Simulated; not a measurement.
**From PBE to G0W0: GaN (honeycomb multilayer)**

How far does one-shot GW move the PBE gap of GaN (honeycomb multilayer)?

Method: PBE, then G0W0 on it, plane waves, PAW.

### Step 1. Starting point

The cell holds 6 atoms: 3 Ga and 3 N. Cell: a = 3.278 Å, b = 3.278 Å, c = 32.900 Å, α = 90.0°, β = 90.0°, γ = 120.0°. Regions: layer 1 (GaN-hc), 2 atoms (1 Ga and 1 N); layer 2 (GaN-hc), 2 atoms (1 Ga and 1 N); layer 3 (GaN-hc), 2 atoms (1 Ga and 1 N). Vacuum lies along c.

The structure was relaxed with PBE-D3(BJ). The runs that relaxed it are not among those shown. The Coulomb interaction is cut off across the vacuum.

### Step 2. The PBE band structure

Levels along a band path and on the mesh show where this functional puts the band edges.

This step: DFT, PBE, plane waves, PAW; PAW set soft_1.

The input, input.yaml:

```yaml
crystal:
  lattice:
    - [3.2778388003, 0.0, 0.0]
    - [-1.6389194002, 2.8386916706, 0.0]
    - [0.0, 0.0, 32.9]
  atoms:
    - { symbol: Ga, position: [0.3333333333, 0.6666666667, 0.4276358944] }
    - { symbol: "N", position: [0.6666666667, 0.3333333333, 0.4261069584] }
    - { symbol: Ga, position: [0.6666666667, 0.3333333333, 0.5] }
    - { symbol: "N", position: [0.3333333333, 0.6666666667, 0.5] }
    - { symbol: Ga, position: [0.3333333333, 0.6666666667, 0.5723641056] }
    - { symbol: "N", position: [0.6666666667, 0.3333333333, 0.5738930416] }
  periodic: [true, true, false]
kpoints:
  mp_grid: { grid: [6, 6, 1] }
  band_path:
    path:
      - [0, 0, 0]
      - [0.5, 0, 0]
      - [0.3333333333333, 0.3333333333333, 0]
      - [0, 0, 0]
    npoints: 10
hamiltonian:
  xc: pbe
  pseudopotentials: { kind: paw, paw: { folder: soft_1 } }
scf:
  occupations: { method: fermi_dirac, width: 0.02 }
  n_extra_bands: 6
output:
  eigenvalues: true
  write_density: true
  write_potential: true
  elf: true
  volumetric_format: npy
```

Started as:

```
$ dft run input.yaml --threads 4 --pin off --max-ram 17510MiB --backend cpu --events-out ev --progress --plain --runs-dir out
```

Numbers of over 12 decimals in the logs are rounded to 6 here.

Output:

```text
scf.n_extra_bands = 6 over 27 filled bands (N_el = 54.0): the run solves 33 bands
Engine: dft, aarch64-unknown-linux-gnu
Pseudopotentials: kind: paw
Pseudopotential: Ga, paw, valence charge 13, recommended cutoff 420 eV (normal), soft_1/Ga.paw
Pseudopotential: N, paw, valence charge 5, recommended cutoff 420 eV (normal), soft_1/N.paw
Functional definition: PBE
  parameter kappa = 0.804
  parameter beta = 0.066725
  exchange = pbe_x(kappa = kappa, mu = beta*pi^2/3)
  correlation = pbe_c(beta = beta)
Crystal: 6 atoms, lattice volume = 306.127 Å³
Basis set: ecut = 420 eV, 6085 PW (Γ)
Bands: 33, of which v1, the nominal top of the filled ones, is band 27 counted from 1 (26 counted from 0)
Symmetry: 12 space group operations
Space group: P-6m2 (ITA 187), of the structure as read, at distance tolerance 6.7e-5 Å
k-points: 7 of 36 (time reversal used)
Non-local potential: Ga, projectors of the file, l = 0: 2, l = 1: 2, l = 2: 3, l = 3: 1
Non-local potential: N, projectors of the file, l = 0: 2, l = 1: 2, l = 2: 1
PAW form: soft (Blöchl's): semilocal exchange-correlation on the pseudo side does not see the compensation charge
PAW one-centre angular grid: Ga, 590 points (default); XC on 64 Gauss nodes
PAW one-centre angular grid: N, 110 points (default); XC on 64 Gauss nodes
Initial density: superposition of atomic densities (neutral atoms: chi_scale 0, normalization atom)
Initial wavefunctions: pseudopotential atomic-orbital guess
Functional: x = pbe(κ = 0.804, μ = 0.219515), c = pbe(β = 0.066725)
SCF iter   1: F=—  HF=-12508.826839 eV  |F-HF|=—  |Δ(HF+E_count)|=         —  Δρ=8.07e-2  dr2=2.39e1  ethr=3.10e-3  ⟨swp⟩=11.9  Hψ=1488  notcnv=0
preconditioner: auto → Resta (q_TF=auto, 2.043 Å⁻¹)  ε∞=2.0  [insulator: Δε(μ)=3.663 eV  Ē_g=15.588 eV  σ=0.020 eV  W_gap=1.00  n_scr=20 (ndim 8)  ℏωp=15.6 eV  f_vac=0.725  D(μ)=0.00/eV (n_scr^D=0)  ε∞_Penn≈2.0  vacuum switching on, ρ_ref=1.8e-2 e/Å³]
SCF iter   2: F=—  HF=-12502.537295 eV  |F-HF|=—  |Δ(HF+E_count)|=    6.29e0  Δρ=3.53e-2  dr2=1.96e0  ethr=3.10e-3  ⟨swp⟩=4.4  Hψ=646  notcnv=0  defer=9
SCF iter   3: F=—  HF=-12502.097224 eV  |F-HF|=—  |Δ(HF+E_count)|=   4.40e-1  Δρ=1.30e-2  dr2=2.77e-1  ethr=3.10e-3  ⟨swp⟩=4.0  Hψ=593  notcnv=0  defer=9
SCF iter   4: F=—  HF=-12502.121436 eV  |F-HF|=—  |Δ(HF+E_count)|=   2.42e-2  Δρ=5.79e-3  dr2=7.19e-2  ethr=5.13e-4  ⟨swp⟩=4.1  Hψ=597  notcnv=0  defer=9
SCF iter   5: F=—  HF=-12502.087056 eV  |F-HF|=—  |Δ(HF+E_count)|=   3.44e-2  Δρ=1.01e-3  dr2=3.81e-3  ethr=1.33e-4  ⟨swp⟩=3.1  Hψ=526  notcnv=0  defer=9
SCF iter   6: F=—  HF=-12502.086238 eV  |F-HF|=—  |Δ(HF+E_count)|=   8.18e-4  Δρ=5.11e-4  dr2=5.92e-4  ethr=7.06e-6  ⟨swp⟩=3.0  Hψ=570  notcnv=0  defer=9
SCF iter   7: F=—  HF=-12502.086421 eV  |F-HF|=—  |Δ(HF+E_count)|=   1.83e-4  Δρ=1.31e-4  dr2=1.10e-4  ethr=1.10e-6  ⟨swp⟩=2.9  Hψ=458  notcnv=0  defer=9
SCF iter   8: F=—  HF=-12502.086446 eV  |F-HF|=—  |Δ(HF+E_count)|=   2.55e-5  Δρ=8.03e-5  dr2=1.97e-5  ethr=2.04e-7  ⟨swp⟩=3.3  Hψ=511  notcnv=0  defer=9
SCF iter   9: F=—  HF=-12502.086378 eV  |F-HF|=—  |Δ(HF+E_count)|=   6.82e-5  Δρ=2.37e-5  dr2=1.99e-6  ethr=3.65e-8  ⟨swp⟩=3.1  Hψ=496  notcnv=0  defer=9
SCF iter  10: F=—  HF=-12502.086378 eV  |F-HF|=—  |Δ(HF+E_count)|=   4.04e-7  Δρ=8.65e-6  dr2=2.01e-7  ethr=3.69e-9  ⟨swp⟩=2.7  Hψ=478  notcnv=0  defer=9
SCF iter  11: F=-12502.086378 eV  HF=-12502.086378 eV  |F-HF|=4.75e-9  |Δ(HF+E_count)|=   1.56e-7  Δρ=1.96e-6  dr2=1.11e-8  ethr=1.85e-10  ⟨swp⟩=17.3  Hψ=1366  notcnv=0
SCF 1 converged in 11 iterations: F = -12502.086378 eV  dr2 = 1.11e-8
  greatest PAW one-centre occupation: 0.996 electrons in one spin orbital (limit 2), on the Ga atom at site 2 (counted from 0), in its partial waves of l = 2
NSCF: frozen V_eff on 31 k-points
WARN: The output density's exchange-correlation potential varies sharply where the density is thin. Do not read a vacuum level from v_tot or v_xc, or from such a field of the output density. On a cell that repeats whose density bears no net charge and no dipole along the vacuum's axis use v_es (v_loc + v_h of the components); under efield.dipole_correction with no amplitude use v_es + v_field, which holds any externa [...]
SCF converged after 11 iterations
Free energy (F): -12502.086378 eV
Harris-Foulkes:  -12502.086378 eV  (|F-HF|=4.75e-9)
Internal energy: -12502.086378 eV  (E = F + TS)
E sigma→0 (E₀):  -12502.086378 eV
Fermi energy:    -4.288025 eV
--- Per-component energies (eV) ---
  E_band       = -823.812777
  E_kinetic    = 719.214682
  E_local      = -172409.580701  (includes V_loc(G=0)·N_el)
  E_nonlocal   = -164.985674
  E_hartree    = 86363.587921
  E_xc         = -365.353916
  E_vxc        = -390.501017  (∫ρ·V_xc dr)
  E_paw        = -6372.046652  (= ΣΔE_a)
  E_vpaw       = -1305.142209  (= ΣTr[D̂ρ^β])
  E_aug_tail   = 0.002067  (compensation charges beyond the density's cutoff)
  E_ewald      = 79727.075894
  E_smearing   = -0.000000  (= −TS)
  E_closure    = -0.000000  (closes the sum)
  Σ components = -12502.086378   (vs F -12502.086378, Δ=0.00e0)
--- Band table (eV; the first three rows and the last of 7) ---
  k-point 0: bands = [... 23 lower, -5.9258, -5.9258, -5.6830, -5.6830, -3.3497, -2.0817, -1.8739 (-1.8739°), -0.3785 (-0.3866°), ... 2 higher]
  k-point 1: bands = [... 23 lower, -6.8019, -6.4008, -6.0645, -5.3360, -1.9416, -1.4191 (-1.4191°), -0.6801 (-0.6801°), 0.0790 (0.0742°), ... 2 higher]
  k-point 2: bands = [... 23 lower, -7.2204, -6.7776, -6.2454, -5.4157, -0.9350, -0.7084, -0.4763, 0.7150 (0.7150°), ... 2 higher]
  k-point 6: bands = [... 23 lower, -8.8638, -6.6031, -6.4638, -5.3248, 0.1149, 0.8729, 1.9863, 2.0098, ... 2 higher]
  ° read free of the cell's end (the report's vacuum.weakly_bound_levels)
```

It took 5.2 s on 4 threads of Arm Neoverse V2, shared host; peak memory 0.61 GiB.

In the SCF lines HF is the Harris–Foulkes energy and dr2 the Hartree energy of the density residual, in eV; the loop may stop once dr2 is under the threshold and the program's other checks hold. Hψ counts applications of the Hamiltonian.

This step gave:

```
filled bands                    : 27
gap                             : 1.898 eV
valence top at                  : k = (0.133, 0.133, 0.000)
conduction bottom at            : Γ
least direct gap                : 2.333 eV
cell height                     : 32.9 Å
thickness between outer atoms   : 4.862 Å
ionisation potential (top face) : 5.248 eV
electron affinity (top face)    : 3.350 eV
```

Over mesh and path the gap is 1.898 eV, from k = (0.133, 0.133, 0.000) to k = Γ. The least direct gap found is 2.333 eV, at k = Γ. On the 6×6×1 mesh alone the same run gives 1.913 eV, so that mesh misses an edge of PBE: 1.913 − 1.898 = +0.015 eV. The program's warnings for this run: xc potential rough in thin density.

Electronic bands along the path, in eV, zero at the top of the highest nominally filled band:

```tsv
point	band 24	band 25	band 26	band 27	band 28	band 29	band 30	band 31
Γ	-0.68	-0.68	-0.44	-0.44	1.90	3.17	3.37	4.87
halfway	-1.58	-1.36	-1.18	-0.04	4.10	4.17	4.85	5.80
M	-2.34	-1.86	-0.64	-0.53	4.24	4.27	5.16	5.60
halfway	-2.77	-1.99	-0.73	-0.27	5.09	5.18	6.14	6.44
K	-3.62	-1.36	-1.22	-0.08	5.36	6.12	7.23	7.26
halfway	-2.22	-1.76	-1.11	-0.02	4.57	4.67	5.64	6.08
Γ	-0.68	-0.68	-0.44	-0.44	1.90	3.17	3.37	4.87
```

ELF in the ca plane at fractional y = 0.333, with atoms of N and Ga within 0.2 Å of it. It is the smooth field of the valence electrons, not physical close to the nuclei.

Ten even steps from '0' (0.00) to '9' (0.81), each cell a mean:
```
00000000000000000135788852122221147888631000
00000000000000001257997984121012389889853100
00000000000000001358972795210012399349963100
00000000000000001358985895210012389569963100
00000000000000000246899973122121268999742100
00000000000000000124566531134432135665421000
00000000000000000012222211256653112222210000
00000000000000000001222211257763112222110000
00000000000000000012343321145542123343310000
```
Columns run along c (16.0 Å, from fractional 0.18 to 0.67 of the cell), rows up along a (3.3 Å). Atoms in or near the plane, at fractional coordinates: N at (0.43, 0.67), Ga at (0.50, 0.67), N at (0.57, 0.67).

Valence density in the ca plane at fractional y = 0.333, with atoms of N and Ga within 0.2 Å of it. It is the smooth field of the valence electrons, not physical close to the nuclei.

Ten steps, logarithmic in the rise over the least value, from '0' (0 e/Å³) to '9' (29 e/Å³), each cell a mean:
```
00000000000000000000122211112211012221000000
00000000000000000001244421136641123443100000
00000000000000000001355531149962124554100000
00000000000000000001245421148852124553100000
00000000000000000000233321124421112332100000
00000000000000000000112110012211011221000000
00000000000000000000011110011110001111000000
00000000000000000000011100011110001111000000
00000000000000000000111110011110001111000000
```
Columns run along c (16.0 Å, from fractional 0.18 to 0.67 of the cell), rows up along a (3.3 Å). Atoms in or near the plane, at fractional coordinates: N at (0.43, 0.67), Ga at (0.50, 0.67), N at (0.57, 0.67).

### Step 3. The quasiparticle correction

G0W0 replaces the xc potential by a self-energy built once from the orbitals of the start. Levels are corrected in the window of bands that the input names, at points of the mesh.

This step: G0W0 on PBE, plane waves, PAW; PAW set soft_1.

input.yaml, the sections that differ from step 2:

```yaml
kpoints:
  mp_grid: { grid: [6, 6, 1] }
scf:
  occupations: { method: fixed }
  convergence: { dr2_threshold: 1.0e-10 }
gw:
  n_empty_bands: 364
  ecut_chi: 65.0
  qp_bands: [v2, c2]
  qp_kpoints: band_edges
  screening: { model: contour_deformation }
# crystal, hamiltonian: as in step 2
# output: removed
```

Output:

```text
[...]
Crystal: 6 atoms, lattice volume = 306.127 Å³
Basis set: ecut = 420 eV, 6085 PW (Γ)
Bands: 33, of which v1, the nominal top of the filled ones, is band 27 counted from 1 (26 counted from 0)
Symmetry: 12 space group operations
[...]
k-points: 7 of 36 (time reversal used)
[...]
SCF iter   1: F=—  HF=-12508.825931 eV  |F-HF|=—  |Δ(HF+E_count)|=         —  Δρ=8.08e-2  dr2=2.40e1  ethr=3.10e-3  ⟨swp⟩=6.9  Hψ=1184  notcnv=0  defer=22
[...]
SCF iter  14: F=-12502.086378 eV  HF=-12502.086378 eV  |F-HF|=2.78e-10  |Δ(HF+E_count)|=  4.38e-10  Δρ=1.42e-7  dr2=6.24e-11  ethr=1.00e-12  ⟨swp⟩=3.1  Hψ=626  notcnv=0
SCF 1 converged in 14 iterations: F = -12502.086378 eV  dr2 = 6.24e-11
[...]
NSCF: frozen V_eff on 7 k-points
G₀W₀ screening: q 1/7
[... further progress lines ...]
SCF converged after 14 iterations
Free energy (F): -12502.086378 eV
[...]
Internal energy: -12502.086378 eV  (E = F + TS)
E sigma→0 (E₀):  -12502.086378 eV
Fermi energy:    -5.262918 eV
[...]
--- Band table (eV; the first three rows and the last of 7) ---
  k-point 0: bands = [... 23 lower, -5.9257, -5.9257, -5.6830, -5.6830, -3.3497, -2.0816, -1.8739 (-1.8739°), -0.3785 (-0.3866°), ... 2 higher]
  k-point 1: bands = [... 23 lower, -6.8019, -6.4007, -6.0645, -5.3360, -1.9415, -1.4191 (-1.4190°), -0.6801 (-0.6801°), 0.0790 (0.0742°), ... 2 higher]
  k-point 2: bands = [... 23 lower, -7.2203, -6.7776, -6.2454, -5.4157, -0.9350, -0.7084, -0.4763, 0.7150 (0.7150°), ... 2 higher]
  k-point 6: bands = [... 23 lower, -8.8637, -6.6030, -6.4637, -5.3247, 0.1149, 0.8730, 1.9863, 2.0098, ... 2 higher]
  ° read free of the cell's end (the report's vacuum.weakly_bound_levels)
--- G₀W₀: contour deformation, 6 samples at zero and on the imaginary axis and 2 off it, 36 q-points, 364 empty bands' worth ---
  eigenvalues of the whole cell's RPA ε∞ on this k-mesh (on a slab, of 1 + 4πα/V) = 1.1976, 2.3459, 2.3459; static W/v taken at q = 0 is 0.584884
  gw.qp_kpoints: band_edges: 7 of 7 stored k-points solved, in 1 pass; an edge of the gap read off the rows below is read off those points alone
    ik  band        ε_KS         Σx   Σc(E_QP)       V_xc       Z   E_QP_lin       E_QP  E_QP is
     0    26     -5.6830   -24.1107     3.1352   -20.4250  0.7627    -6.2393    -6.2335  root
     0    27     -5.6830   -24.1107     3.1352   -20.4250  0.7627    -6.2393    -6.2335  root
     0    28     -3.3497   -10.5301    -3.0489   -14.4766  0.8030    -2.4376    -2.4522  root
     0    29     -2.0816   -10.8037    -2.8599   -14.7874  0.7864    -0.9298    -0.9578  root
     1    26     -6.0645   -23.5299     3.2058   -19.7584  0.7606    -6.6365    -6.6301  root
     1    27     -5.3360   -21.1758     3.0975   -17.6101  0.7549    -5.8086    -5.8042  root
     1    28     -1.9415   -10.3457    -3.0367   -14.3647  0.7955    -0.9392    -0.9592  root
     1    29     -1.4191    -8.7027    -2.9870   -12.6765  0.7978    -0.4075    -0.4322  root
     2    26     -6.2454   -20.5653     3.3078   -16.5686  0.7457    -6.9463    -6.9341  root
     2    27     -5.4157   -21.5761     3.2666   -17.8152  0.7509    -5.9151    -5.9099  root
     2    28     -0.9350    -7.7320    -3.5106   -12.1069  0.7999    -0.0537    -0.0707  root
     2    29     -0.7084    -9.1127    -3.7683   -13.9087  0.7943     0.3441     0.3193  root
     3    26     -5.8912   -21.3586     3.3415   -17.4124  0.7479    -6.5043    -6.4958  root
     3    27     -5.7791   -21.2126     3.2775   -17.3179  0.7475    -6.4051    -6.3964  root
     3    28     -1.0109    -8.2005    -3.6764   -12.7045  0.8018    -0.1691    -0.1834  root
     3    29     -0.9816    -8.9507    -3.7151   -13.5679  0.8017    -0.0629    -0.0797  root
     4    26     -6.3587   -20.4890     3.3141   -16.4783  0.7462    -7.0683    -7.0553  root
     4    27     -5.2629   -21.6554     3.2322   -17.9687  0.7520    -5.7216    -5.7174  root
     4    28     -0.6821    -6.8960    -3.2203   -10.9668  0.7999     0.1834     0.1683  root
     4    29     -0.5793    -8.3280    -3.2754   -12.5903  0.7926     0.4332     0.4076  root
     5    26     -5.7493   -21.5510     3.3260   -17.6703  0.7487    -6.3109    -6.3041  root
     5    27     -5.6516   -21.3485     3.2829   -17.4765  0.7484    -6.2484    -6.2406  root
     5    28     -0.1055    -7.0599    -3.6490   -11.5349  0.7950     0.7368     0.7205  root
     5    29     -0.1011    -7.5971    -3.6890   -12.1692  0.7925     0.8016     0.7820  root
     6    26     -6.4637   -20.8003     3.5022   -16.5971  0.7363    -7.1800    -7.1648  root
     6    27     -5.3247   -21.8515     3.2943   -18.0299  0.7487    -5.8579    -5.8520  root
     6    28      0.1149    -6.4006    -3.8576   -11.0637  0.7956     0.9361     0.9203  root
     6    29      0.8730    -7.5584    -3.9542   -12.5251  0.7687     1.9158     1.8855  root
```

Run time: 2.4 min. Hardware: 4 threads; peak memory 3.4 GiB.

Numbers from this step:

```yaml
bands_summed: 391
plane_waves_in_the_screening_matrix: 367
q_points_in_the_mesh: 36
g0w0_gap_over_the_corrected_points: 3.265 eV
k_of_the_valence_top: 0.1667, 0.1667, 0
k_of_the_conduction_bottom: 0, 0, 0
starting_gap_on_the_mesh: 1.913 eV
z_at_the_valence_top: 0.7520
z_at_the_conduction_bottom: 0.8030
least_direct_g0w0_gap_over_the_corrected_points: 3.781 eV
```

Over all 7 irreducible mesh points the G0W0 gap is 3.265 eV, from k = (0.167, 0.167, 0.000) to k = Γ. The PBE gap of this run on the mesh is 1.913 eV. The two states that bound the G0W0 gap lie that far apart at the start, so the correction of the gap is 3.265 − 1.913 = +1.352 eV.

Labels follow the order of the start: v1 is the top filled band, c1 the lowest empty one; levels that stay degenerate share a row, the window can cut a multiplet, doubted levels are not marked in this list, bands outside the window were not corrected, and the list may be a part of the corrected levels. The levels before and after the correction (eV, zero at the valence-band top of each column):

```tsv
	conduction bottom	valence top
Kohn-Sham	1.91	0.00
G0W0	3.27	0.00
```

```tsv
	level	occupation	energy (eV)
Kohn-Sham	Γ v2-v1	2	-0.420
Kohn-Sham	Γ c1	0	1.913
Kohn-Sham	Γ c2	0	3.181
Kohn-Sham	(0.167 0.167 0) v2	2	-1.096
Kohn-Sham	(0.167 0.167 0) v1	2	0.000
Kohn-Sham	(0.167 0.167 0) c1	0	4.581
Kohn-Sham	(0.167 0.167 0) c2	0	4.684
G0W0	Γ v2-v1	2	-0.516
G0W0	Γ c1	0	3.265
G0W0	Γ c2	0	4.760
G0W0	(0.167 0.167 0) v2	2	-1.338
G0W0	(0.167 0.167 0) v1	2	0.000
G0W0	(0.167 0.167 0) c1	0	5.886
G0W0	(0.167 0.167 0) c2	0	6.125
```

The parts of the quasiparticle energy for the two states that bound the G0W0 gap, in eV on the run's own scale (QP = start + Σx + Σc − Vxc, with Σc at the quasiparticle energy):

```tsv
edge	k	band	start	Σx	Σc	Vxc	Z	QP
valence top	(0.167, 0.167, 0.000)	27	−5.263	−21.655	3.232	−17.969	0.752	−5.717
conduction bottom	Γ	28	−3.350	−10.530	−3.049	−14.477	0.803	−2.452
```

(Part 1 of 2 ends here.)

[Paths, hosts, dates, memory and timing lines, banners, echoed tables and standing remarks are left out of the program output.]

[Logs are printed without paths, hosts, clocks, repeated set-up lines and the standing remarks that a program may print on its own settings, such as how far it seeks lower states.]

[Runs of the session that timed out or met a known fault of the program may be left out.]

[Cells called generated may have been cut or substituted from an entry of the Crystallography Open Database or the Materials Project.]

[Hosts, paths, dates, database ids (printed as entryN), source tags and the programs' standing remarks are cut or masked in the printed files.]
